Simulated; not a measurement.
# SrPdAu in the AlB2 type: electron–phonon coupling and resistivity

Aim: how strongly do electrons couple to phonons in SrPdAu in the AlB2 type, and what resistivity does that give?

Program: an electronic-structure code. Level of theory: DFT PBE, scalar-relativistic, plane waves, PAW. Results are calculated unless marked as measured.

The structure was built from a prototype and need not be the compound's stable phase.

## Step 1: The structure

It takes space group P-6m2 (No. 187, hexagonal). The conventional cell has a = 4.589 Å, b = 4.589 Å, c = 4.819 Å, α = 90.00°, β = 90.00°, γ = 120.00°. Nearest to Sr lie 6 Au at 3.58 Å and 6 Pd at 3.58 Å. Nearest to Au lie 3 Pd at 2.65 Å and 6 Sr at 3.58 Å. Pd has 3 Au at 2.65 Å and 6 Sr at 3.58 Å nearest. Farther neighbours are not listed.

## Step 2: Relaxation

The structure is brought to rest under this functional.

Contents of input.yaml:

```yaml
crystal:
  lattice:
    - [4.58913, 0.0, 0.0]
    - [-2.29456, 3.9743, 0.0]
    - [0.0, 0.0, 4.81859]
  atoms:
    - { symbol: Sr, position: [0.0, 0.0, 0.0] }
    - { symbol: Au, position: [0.33333333, 0.66666667, 0.5] }
    - { symbol: Pd, position: [0.66666667, 0.33333333, 0.5] }
kpoints:
  mp_grid: { grid: [9, 9, 6] }
hamiltonian:
  xc: pbe
scf:
  occupations: { method: gaussian, width: 0.1 }
output:
  forces: true
  stress: true
  eigenvalues: true
relax:
  adjacent_minimum: "off"
  f_tol: 0.005
  max_steps: 80
  cell: { stress_tol: 0.05 }
```

Launch:

```
$ dft run input.yaml --threads 4 --pin off --max-ram 10240MiB --backend cpu --events-out ev --progress --plain --runs-dir out
```

Numbers of over 12 decimals in the logs are rounded to 6 here.

The log of the run:

```text
Engine: dft, aarch64-unknown-linux-gnu
Pseudopotentials: kind: paw
Pseudopotential: Sr, paw, valence charge 10, recommended cutoff 420 eV (normal), Sr.paw
Pseudopotential: Au, paw, valence charge 19, recommended cutoff 420 eV (normal), Au.paw
Pseudopotential: Pd, paw, valence charge 18, recommended cutoff 420 eV (normal), Pd.paw
Functional definition: PBE
  parameter kappa = 0.804
  parameter beta = 0.066725
  exchange = pbe_x(kappa = kappa, mu = beta*pi^2/3)
  correlation = pbe_c(beta = beta)
Crystal: 3 atoms, lattice volume = 87.884 Å³
Basis set: ecut = 420 eV, 1727 PW (Γ), exchange–correlation on 64×64×72 points (8 copies of the dense FFT grid, shifted against one another)
Bands: 29, of which v1, the nominal top of the filled ones, is band 24 counted from 1 (23 counted from 0)
Symmetry: 12 space group operations
Space group: P-6m2 (ITA 187), of the structure as read, at distance tolerance 4.4e-5 Å
k-points: 48 of 486 (time reversal used)
Non-local potential: Sr, projectors of the file, l = 0: 3, l = 1: 2, l = 2: 2
Non-local potential: Au, projectors of the file, l = 0: 3, l = 1: 2, l = 2: 2, l = 3: 1
Non-local potential: Pd, projectors of the file, l = 0: 2, l = 1: 2, l = 2: 2, l = 3: 1
PAW form: soft (Blöchl's): semilocal exchange-correlation on the pseudo side does not see the compensation charge
PAW one-centre angular grid: Sr, 110 points (default); XC on 64 Gauss nodes
PAW one-centre angular grid: Au, 590 points (default); XC on 64 Gauss nodes
PAW one-centre angular grid: Pd, 590 points (default); XC on 64 Gauss nodes
Initial density: superposition of atomic densities (neutral atoms: chi_scale 0, normalization atom), corrected by the library's trained network
Initial wavefunctions: pseudopotential atomic-orbital guess
Functional: x = pbe(κ = 0.804, μ = 0.219515), c = pbe(β = 0.066725)
SCF iter   1: F=—  HF=-23668.007654 eV  |F-HF|=—  |Δ(HF+E_count)|=         —  Δρ=4.71e-3  dr2=1.22e-2  ethr=1.77e-3  ⟨swp⟩=6.7  Hψ=6751  notcnv=0
preconditioner: auto → Resta (q_TF=auto, 2.458 Å⁻¹)  ε∞=6.7  [insulator: Δε(μ)=0.159 eV  Ē_g=8.914 eV  σ=0.100 eV  W_gap=0.74  n_scr=20 (ndim 8)  ℏωp=21.3 eV  f_vac=0.005  D(μ)=0.86/eV (n_scr^D=2)  ε∞_Penn≈6.7]
SCF iter   2: F=—  HF=-23668.009462 eV  |F-HF|=—  |Δ(HF+E_count)|=   1.81e-3  Δρ=2.97e-3  dr2=1.31e-2  ethr=2.59e-5  ⟨swp⟩=2.0  Hψ=2235  notcnv=0
SCF iter   3: F=—  HF=-23668.007989 eV  |F-HF|=—  |Δ(HF+E_count)|=   1.47e-3  Δρ=1.44e-3  dr2=3.88e-3  ethr=2.59e-5  ⟨swp⟩=1.0  Hψ=1340  notcnv=0
SCF iter   4: F=—  HF=-23668.007364 eV  |F-HF|=—  |Δ(HF+E_count)|=   6.25e-4  Δρ=4.28e-4  dr2=4.73e-4  ethr=8.25e-6  ⟨swp⟩=1.5  Hψ=1426  notcnv=0  defer=2
SCF iter   5: F=—  HF=-23668.007300 eV  |F-HF|=—  |Δ(HF+E_count)|=   6.40e-5  Δρ=1.54e-4  dr2=6.31e-5  ethr=1.01e-6  ⟨swp⟩=1.6  Hψ=1409  notcnv=0  defer=2
SCF iter   6: F=—  HF=-23668.007292 eV  |F-HF|=—  |Δ(HF+E_count)|=   7.71e-6  Δρ=6.68e-5  dr2=7.45e-6  ethr=1.34e-7  ⟨swp⟩=2.0  Hψ=1651  notcnv=0  defer=3
SCF iter   7: F=—  HF=-23668.007292 eV  |F-HF|=—  |Δ(HF+E_count)|=   6.53e-7  Δρ=2.08e-5  dr2=6.46e-7  ethr=1.58e-8  ⟨swp⟩=2.2  Hψ=1716  notcnv=0  defer=3
SCF iter   8: F=-23668.007292 eV  HF=-23668.007292 eV  |F-HF|=1.90e-9  |Δ(HF+E_count)|=   3.63e-8  Δρ=3.07e-6  dr2=1.03e-8  ethr=2.13e-10  ⟨swp⟩=8.0  Hψ=7277  notcnv=0
SCF 1 converged in 8 iterations: F = -23668.007292 eV  dr2 = 1.03e-8
  greatest PAW one-centre occupation: 1.000 electrons in one spin orbital (limit 2), on the Au atom at site 1 (counted from 0), in its partial waves of l = 0
relax step   1: F+E_penalty+E_count = -23668.00729170 eV  Δ(F+E_penalty+E_count) = +0.000e0 eV  max|allowed force component| = 4.626e-17 eV/Å  Δτ_max = 0.0000 Å  P = -3.952 GPa  Ω = 87.884 Å³  (8 SCF iters, dr2 threshold 1.00e-7 eV, accepted)
Crystal: 3 atoms, lattice volume = 82.323 Å³
Basis set: ecut = 420 eV, 1617 PW (Γ), exchange–correlation on 64×64×72 points (8 copies of the dense FFT grid, shifted against one another)
Initial density: handed on by an earlier stage of this run
Initial wavefunctions: those handed on with the density
iter 1 solved again at ethr=4.37e-4 eV; its pass at ethr=3.10e-3 eV (dr2=2.06e-1 eV) is discarded
SCF iter   1: F=—  HF=-23668.224149 eV  |F-HF|=—  |Δ(HF+E_count)|=         —  Δρ=1.06e-2  dr2=2.06e-1  ethr=4.37e-4  ⟨swp⟩=1.0  Hψ=6990  notcnv=0
preconditioner: auto → Resta (q_TF=auto, 2.485 Å⁻¹)  ε∞=7.0  [insulator: Δε(μ)=0.098 eV  Ē_g=9.017 eV  σ=0.100 eV  W_gap=0.50  n_scr=20 (ndim 8)  ℏωp=22.0 eV  f_vac=0.000  D(μ)=0.97/eV (n_scr^D=2)  ε∞_Penn≈7.0]
SCF iter   2: F=—  HF=-23668.192960 eV  |F-HF|=—  |Δ(HF+E_count)|=   3.12e-2  Δρ=4.59e-3  dr2=4.88e-2  ethr=4.37e-4  ⟨swp⟩=1.0  Hψ=1392  notcnv=0
SCF iter   3: F=—  HF=-23668.181962 eV  |F-HF|=—  |Δ(HF+E_count)|=   1.10e-2  Δρ=1.14e-3  dr2=3.18e-3  ethr=1.04e-4  ⟨swp⟩=2.1  Hψ=1781  notcnv=0
SCF iter   4: F=—  HF=-23668.181140 eV  |F-HF|=—  |Δ(HF+E_count)|=   8.22e-4  Δρ=3.69e-4  dr2=1.16e-4  ethr=6.77e-6  ⟨swp⟩=2.1  Hψ=1975  notcnv=0
SCF iter   5: F=—  HF=-23668.181138 eV  |F-HF|=—  |Δ(HF+E_count)|=   2.14e-6  Δρ=1.38e-4  dr2=1.66e-5  ethr=2.47e-7  ⟨swp⟩=2.2  Hψ=2185  notcnv=0
SCF iter   6: F=—  HF=-23668.181138 eV  |F-HF|=—  |Δ(HF+E_count)|=   2.39e-7  Δρ=3.05e-5  dr2=7.55e-7  ethr=3.53e-8  ⟨swp⟩=2.0  Hψ=2186  notcnv=0
SCF iter   7: F=-23668.181138 eV  HF=-23668.181138 eV  |F-HF|=2.29e-9  |Δ(HF+E_count)|=   3.30e-7  Δρ=5.47e-6  dr2=3.28e-8  ethr=6.38e-10  ⟨swp⟩=7.5  Hψ=6274  notcnv=0
SCF 2 converged in 7 iterations: F = -23668.181138 eV  dr2 = 3.28e-8
relax step   2: F+E_penalty+E_count = -23668.18113837 eV  Δ(F+E_penalty+E_count) = -1.738e-1 eV  max|allowed force component| = 7.093e-17 eV/Å  Δτ_max = 0.0000 Å  P = -1.858 GPa  Ω = 82.323 Å³  energy of the carried Pulay correction = +8.693e-4 eV  (7 SCF iters, dr2 threshold 3.00e-7 eV, accepted)
Crystal: 3 atoms, lattice volume = 78.428 Å³
Basis set: ecut = 420 eV, 1545 PW (Γ), exchange–correlation on 64×64×72 points (8 copies of the dense FFT grid, shifted against one another)
iter 1 solved again at ethr=1.82e-4 eV; its pass at ethr=3.10e-3 eV (dr2=8.54e-2 eV) is discarded
SCF iter   1: F=—  HF=-23668.295764 eV  |F-HF|=—  |Δ(HF+E_count)|=         —  Δρ=7.24e-3  dr2=8.46e-2  ethr=1.82e-4  ⟨swp⟩=1.6  Hψ=7181  notcnv=0
preconditioner: auto → Kerker (q_TF=auto, 2.505 Å⁻¹)  [metal: Δε(μ)=0.045 eV  Ē_g=9.216 eV  σ=0.100 eV  W_gap=0.24  n_scr=20 (ndim 8)  ℏωp=22.6 eV  f_vac=0.000  D(μ)=1.69/eV (n_scr^D=8)]
SCF iter   2: F=—  HF=-23668.283725 eV  |F-HF|=—  |Δ(HF+E_count)|=   1.20e-2  Δρ=3.74e-3  dr2=2.70e-2  ethr=1.80e-4  ⟨swp⟩=1.0  Hψ=1392  notcnv=0
SCF iter   3: F=—  HF=-23668.277445 eV  |F-HF|=—  |Δ(HF+E_count)|=   6.28e-3  Δρ=1.03e-3  dr2=2.54e-3  ethr=5.75e-5  ⟨swp⟩=2.1  Hψ=1718  notcnv=0
SCF iter   4: F=—  HF=-23668.276771 eV  |F-HF|=—  |Δ(HF+E_count)|=   6.74e-4  Δρ=3.88e-4  dr2=1.63e-4  ethr=5.40e-6  ⟨swp⟩=2.1  Hψ=1901  notcnv=0
SCF iter   5: F=—  HF=-23668.276744 eV  |F-HF|=—  |Δ(HF+E_count)|=   2.70e-5  Δρ=1.43e-4  dr2=1.91e-5  ethr=3.47e-7  ⟨swp⟩=2.1  Hψ=2085  notcnv=0
SCF iter   6: F=—  HF=-23668.276744 eV  |F-HF|=—  |Δ(HF+E_count)|=   1.61e-7  Δρ=3.94e-5  dr2=1.44e-6  ethr=4.06e-8  ⟨swp⟩=2.7  Hψ=2406  notcnv=0
SCF iter   7: F=-23668.276745 eV  HF=-23668.276745 eV  |F-HF|=3.57e-8  |Δ(HF+E_count)|=   4.21e-7  Δρ=1.11e-5  dr2=1.58e-7  ethr=6.38e-10  ⟨swp⟩=7.1  Hψ=6320  notcnv=0
SCF 3 converged in 7 iterations: F = -23668.276745 eV  dr2 = 1.58e-7
relax step   3: F+E_penalty+E_count = -23668.27674471 eV  Δ(F+E_penalty+E_count) = -9.561e-2 eV  max|allowed force component| = 7.710e-17 eV/Å  Δτ_max = 0.0000 Å  P = -0.297 GPa  Ω = 78.428 Å³  energy of the carried Pulay correction = +1.495e-3 eV  (7 SCF iters, dr2 threshold 3.00e-7 eV, accepted)
[...]
relax step   4: F+E_penalty+E_count = -23668.32239519 eV  Δ(F+E_penalty+E_count) = -4.565e-2 eV  max|allowed force component| = 8.635e-17 eV/Å  Δτ_max = 0.0000 Å  P = +0.065 GPa  Ω = 76.126 Å³  energy of the carried Pulay correction = +1.851e-3 eV  (8 SCF iters, dr2 threshold 3.00e-7 eV, accepted)
[...]
relax step   5: F+E_penalty+E_count = -23668.32673564 eV  Δ(F+E_penalty+E_count) = -4.340e-3 eV  max|allowed force component| = 1.850e-17 eV/Å  Δτ_max = 0.0000 Å  P = +0.026 GPa  Ω = 75.370 Å³  energy of the carried Pulay correction = +1.965e-3 eV  (7 SCF iters, dr2 threshold 3.00e-7 eV, accepted)
[...]
relax step   6: F+E_penalty+E_count = -23668.32680776 eV  Δ(F+E_penalty+E_count) = -7.212e-5 eV  max|allowed force component| = 1.542e-16 eV/Å  Δτ_max = 0.0000 Å  P = -0.030 GPa  Ω = 75.550 Å³  energy of the carried Pulay correction = +1.935e-3 eV  (6 SCF iters, dr2 threshold 4.18e-8 eV, accepted)
Basis set: ecut = 420 eV, 1483 PW (Γ), exchange–correlation on 64×64×54 points (8 copies of the dense FFT grid, shifted against one another)
Initial wavefunctions: pseudopotential atomic-orbital guess (no wavefunctions were taken with the density)
iter 1 solved again at ethr=1.36e-5 eV; its pass at ethr=3.10e-3 eV (dr2=6.39e-3 eV) is discarded
SCF iter   1: F=—  HF=-23668.324962 eV  |F-HF|=—  |Δ(HF+E_count)|=         —  Δρ=2.91e-4  dr2=8.65e-6  ethr=1.36e-5  ⟨swp⟩=2.1  Hψ=8960  notcnv=0
eigensolver tolerance schedule: the retry pair's looser diagonalisation over-reported the residual by 737.54 of it (diagonalisation noise at an unbounded share of the residual, at the tolerance the schedule requests for it); recorded, not acted on — ethr = c·dr2/N_el stays at c = 1.0e-1
preconditioner: auto → Kerker (q_TF=auto, 2.521 Å⁻¹)  [metal: Δε(μ)=0.071 eV  Ē_g=9.363 eV  σ=0.100 eV  W_gap=0.38  n_scr=20 (ndim 8)  ℏωp=23.0 eV  f_vac=0.000  D(μ)=1.14/eV (n_scr^D=8)]
SCF iter   2: F=—  HF=-23668.325121 eV  |F-HF|=—  |Δ(HF+E_count)|=   1.59e-4  Δρ=1.49e-4  dr2=3.24e-6  ethr=1.84e-8  ⟨swp⟩=3.0  Hψ=3182  notcnv=0
SCF iter   3: F=—  HF=-23668.325147 eV  |F-HF|=—  |Δ(HF+E_count)|=   2.60e-5  Δρ=5.18e-5  dr2=3.67e-7  ethr=6.89e-9  ⟨swp⟩=2.0  Hψ=1822  notcnv=0
SCF iter   4: F=—  HF=-23668.325151 eV  |F-HF|=—  |Δ(HF+E_count)|=   3.59e-6  Δρ=8.11e-6  dr2=2.49e-8  ethr=7.81e-10  ⟨swp⟩=2.0  Hψ=2286  notcnv=0
SCF iter   5: F=—  HF=-23668.325151 eV  |F-HF|=—  |Δ(HF+E_count)|=   3.27e-8  Δρ=2.89e-6  dr2=6.48e-9  ethr=5.30e-11  ⟨swp⟩=2.0  Hψ=2520  notcnv=0
SCF iter   6: F=—  HF=-23668.325151 eV  |F-HF|=—  |Δ(HF+E_count)|=   2.20e-9  Δρ=6.47e-7  dr2=9.61e-10  ethr=1.38e-11  ⟨swp⟩=2.5  Hψ=1718  notcnv=0
SCF iter   7: F=—  HF=-23668.325151 eV  |F-HF|=—  |Δ(HF+E_count)|=  2.04e-10  Δρ=2.46e-7  dr2=1.02e-10  ethr=2.04e-12  ⟨swp⟩=2.8  Hψ=2047  notcnv=0
SCF iter   8: F=-23668.325151 eV  HF=-23668.325151 eV  |F-HF|=0.00e0  |Δ(HF+E_count)|=    0.00e0  Δρ=4.52e-8  dr2=1.84e-12  ethr=1.00e-12  ⟨swp⟩=6.5  Hψ=6342  notcnv=0
SCF 7 converged in 8 iterations: F = -23668.325151 eV  dr2 = 1.84e-12
relax step   7: F+E_penalty+E_count = -23668.32515101 eV  Δ(F+E_penalty+E_count) = +1.657e-3 eV  max|allowed force component| = 1.172e-16 eV/Å  Δτ_max = 0.0000 Å  P = -0.036 GPa  Ω = 75.550 Å³  stress off target by 4.26e-2 GPa  SCF on the basis re-selected at this cell (its energy is not comparable with the rows above)  (8 SCF iters)
basis re-selected at this cell: Δ(F+E_penalty+E_count) = +1.657e-3 eV, ΔP = -0.006 GPa vs the last step (what re-selecting the basis moved, of the pressure what is left beyond the Pulay correction that the steps carried, after the strain that the cell walked since its last selection, with what the two solves' SCF thresholds leave and, on support functions, any second-order correction that the steps lacked; it is no measure of the basis error at this ecutwfc). The dense FFT grid was sized anew with the basis: this SCF ran on 32×32×27 points, the steps before it on 32×32×36, so part of this shift can come from that change (see relax.cell in the input reference). [rest of the remark cut]
SCF converged after 8 iterations
Free energy (F): -23668.325151 eV
Harris-Foulkes:  -23668.325151 eV  (|F-HF|=0.00e0)
Internal energy: -23668.319433 eV  (E = F + TS)
E sigma→0 (E₀):  -23668.322292 eV
Entropy (-TS):   -0.005718 eV (-1.906 meV/atom)
Fermi energy:    11.841936 eV
--- Per-component energies (eV) ---
  E_band       = -701.950688
  E_kinetic    = 1366.690802
  E_local      = -5986.964944  (includes V_loc(G=0)·N_el)
  E_nonlocal   = 492.141014
  E_hartree    = 2404.660004
  E_xc         = -570.308738
  E_vxc        = -649.036700  (∫ρ·V_xc dr)
  E_paw        = -16152.424257  (= ΣΔE_a)
  E_vpaw       = -734.102490  (= ΣTr[D̂ρ^β])
  E_aug_tail   = 0.001605  (compensation charges beyond the density's cutoff)
  E_ewald      = -5222.114920
  E_smearing   = -0.005718  (= −TS)
  E_closure    = 0.000000  (closes the sum)
  Σ components = -23668.325151   (vs F -23668.325151, Δ=0.00e0)
--- Forces (eV/Å), atoms counted from 1 ---
  atom   1  Sr     0.00000000    -0.00000000     0.00000000
  atom   2  Au    -0.00000000    -0.00000000     0.00000000
  atom   3  Pd    -0.00000000     0.00000000     0.00000000
  max |Σ_I F_I| component: 3.70e-17 eV/Å
--- Stress (GPa, compression-positive) ---
       -0.032455      -0.000000       0.000000
        0.000000      -0.032455       0.000000
        0.000000       0.000000      -0.042567
  P = ⅓ Tr σ = -0.0358 GPa (-0.358 kbar)
--- Band table (eV; the first three rows and the last of 48) ---
  k-point 0: bands = [... 20 lower, 9.7533, 10.0931, 10.0931, 14.0031, 14.0031, 14.6723, 16.3042, 17.2630, ... 1 higher]
  k-point 1: bands = [... 20 lower, 9.8868, 10.0863, 10.0863, 14.0117, 14.4148, 14.4148, 15.8668, 17.0781, ... 1 higher]
  k-point 2: bands = [... 20 lower, 10.0677, 10.0677, 10.1639, 11.9514, 15.4909, 15.4909, 16.5482, 16.5482, ... 1 higher]
  k-point 47: bands = [... 20 lower, 10.2949, 10.4643, 11.0794, 11.0828, 13.1246, 13.2174, 13.4886, 17.3558, ... 1 higher]
--- Relaxed structure (6 steps of the walk, 6 accepted, 1 SCFs on fresh bases) ---
  F+E_penalty+E_count = -23668.32515101 eV   max|allowed force component| = 1.172e-16 eV/Å   (the final SCF, on the basis selected at the relaxed cell)
  cell:  # Å, volume = 75.5499 Å³
    - [4.648622, -2.924175328707346e-6, 0.0]
    - [-2.324308, 4.025826, 0.0]
    - [0.0, 0.0, 4.036962]
  atoms:
    - { symbol: Sr, position: [0, 0, 0.0] }
    - { symbol: Au, position: [0.333333, 0.666667, 0.5] }
    - { symbol: Pd, position: [0.666667, 0.333333, 0.5] }
```

The job ended after 25 s (4 threads of Arm Neoverse V2, shared host; peak memory 0.48 GiB; 95 s of CPU time).

The steps of the relaxation:

```csv
step,energy less that of the first step (eV),largest force component (eV/Å),pressure (GPa),volume (Å³)
1,0.0000,0.0000,-3.95,87.88
2,-0.1738,0.0000,-1.86,82.32
3,-0.2695,0.0000,-0.30,78.43
4,-0.3151,0.0000,0.06,76.13
5,-0.3194,0.0000,0.03,75.37
6,-0.3195,0.0000,-0.03,75.55
7*,-0.3179,0.0000,-0.04,75.55
```

Relaxation steps marked * repeat the geometry before them on a plane-wave basis chosen anew for their cell, so energy and pressure can jump there.

The run keeps the 12 symmetry operations that it works with, so distortions that break them were not tested.

```csv
cell as run,before,after,change
a (Å),4.589,4.649,+1.3 %
b (Å),4.589,4.649,+1.3 %
c (Å),4.819,4.037,-16.2 %
volume (Å³/atom),29.29,25.18,-14.0 %
```

The relaxed structure:

```xyz
3
Lattice="4.6486 0.0000 0.0000 -2.3243 4.0258 0.0000 0.0000 0.0000 4.0370" Properties=species:S:1:pos:R:3 pbc="T T T"
Sr    0.0000    0.0000    0.0000
Au    0.0000    2.6839    2.0185
Pd    2.3243    1.3419    2.0185
```

Numbers from this step:

```yaml
pressure: -0.03583 GPa
volume_per_atom: 25.18 Å³
metallic_on_mesh: yes
gap_on_the_k_mesh: 0 eV
```

The largest force is now zero by symmetry and the largest stress component 0.043 GPa.

## Step 3: Relaxation

The relaxation is repeated from the new cell as a check.

input.yaml, the sections that differ from step 2:

```yaml
crystal:
  lattice:
    - [4.6486218526, -2.9242e-06, 0.0]
    - [-2.3243083939, 4.0258260791, 0.0]
    - [0.0, 0.0, 4.0369615708]
  atoms:
    - { symbol: Sr, position: [0.0, 0.0, 0.0] }
    - { symbol: Au, position: [0.3333333333, 0.6666666667, 0.5] }
    - { symbol: Pd, position: [0.6666666667, 0.3333333333, 0.5] }
kpoints:
  mp_grid: { grid: [9, 9, 8] }
# hamiltonian, scf, output, relax: as in step 2
```

The log of the run:

```text
[the first part of the log is left out]
  E_vxc        = -649.016193  (∫ρ·V_xc dr)
  E_paw        = -16152.387286  (= ΣΔE_a)
  E_vpaw       = -734.044773  (= ΣTr[D̂ρ^β])
  E_aug_tail   = 0.001607  (compensation charges beyond the density's cutoff)
  E_ewald      = -5204.537315
  E_smearing   = -0.006136  (= −TS)
  E_closure    = -0.000000  (closes the sum)
  Σ components = -23668.323250   (vs F -23668.323250, Δ=0.00e0)
[...]
--- Stress (GPa, compression-positive) ---
        0.004795      -0.000000       0.000000
       -0.000000       0.004795       0.000000
        0.000000       0.000000      -0.001593
  P = ⅓ Tr σ = 0.0027 GPa (0.027 kbar)
--- Band table (eV; the first three rows and the last of 60) ---
[...]
--- Relaxed structure (4 steps of the walk, 4 accepted, 1 SCFs on fresh bases) ---
[...]
cell:  # Å, volume = 75.8617 Å³
    - [4.633656, -2.914767972985151e-6, 0]
    - [-2.316826, 4.012866, 0]
    - [0, 0, 4.079851]
  atoms:
    - { symbol: Sr, position: [0, 0, 0] }
    - { symbol: Au, position: [0.333333, 0.666667, 0.500000] }
    - { symbol: Pd, position: [0.666667, 0.333333, 0.500000] }
```

Elapsed: 17 s, on 4 threads; peak memory 0.49 GiB; 63 s of CPU time.

The steps of the relaxation:

```csv
step,energy less that of the first step (eV),largest force component (eV/Å),pressure (GPa),volume (Å³)
1,0.0000,0.0000,-0.04,75.55
2,-0.0010,0.0000,0.10,75.62
3,-0.0011,0.0000,-0.06,75.94
4,-0.0011,0.0000,0.00,75.86
5,-0.0012,0.0000,0.00,75.86
```

The log counts 1 steps on a newly chosen plane-wave basis, not all of them marked here; energy and pressure can jump at such steps.

```csv
"conventional cell, symmetrised",before,after,change
a (Å),4.649,4.634,-0.3 %
b (Å),4.649,4.634,-0.3 %
c (Å),4.037,4.080,+1.1 %
volume (Å³/atom),25.18,25.29,+0.4 %
```

The relaxed structure:

```xyz
3
Lattice="4.6337 0.0000 0.0000 -2.3168 4.0129 0.0000 0.0000 0.0000 4.0799" Properties=species:S:1:pos:R:3 pbc="T T T"
Sr    0.0000    0.0000    0.0000
Au    0.0000    2.6752    2.0399
Pd    2.3168    1.3376    2.0399
```

This step gave:

```
pressure        : 0.002665 GPa
volume per atom : 25.29 Å³
```

The largest force is now zero by symmetry and the largest stress component 0.0048 GPa.

(Part 1 of 3 ends here.)

[Logs are printed without paths, hosts, clocks, repeated set-up lines and the standing remarks that a program may print on its own settings, such as how far it seeks lower states.]

[Hosts, paths, dates, database ids (printed as entryN), source tags and the programs' standing remarks are cut or masked in the printed files.]
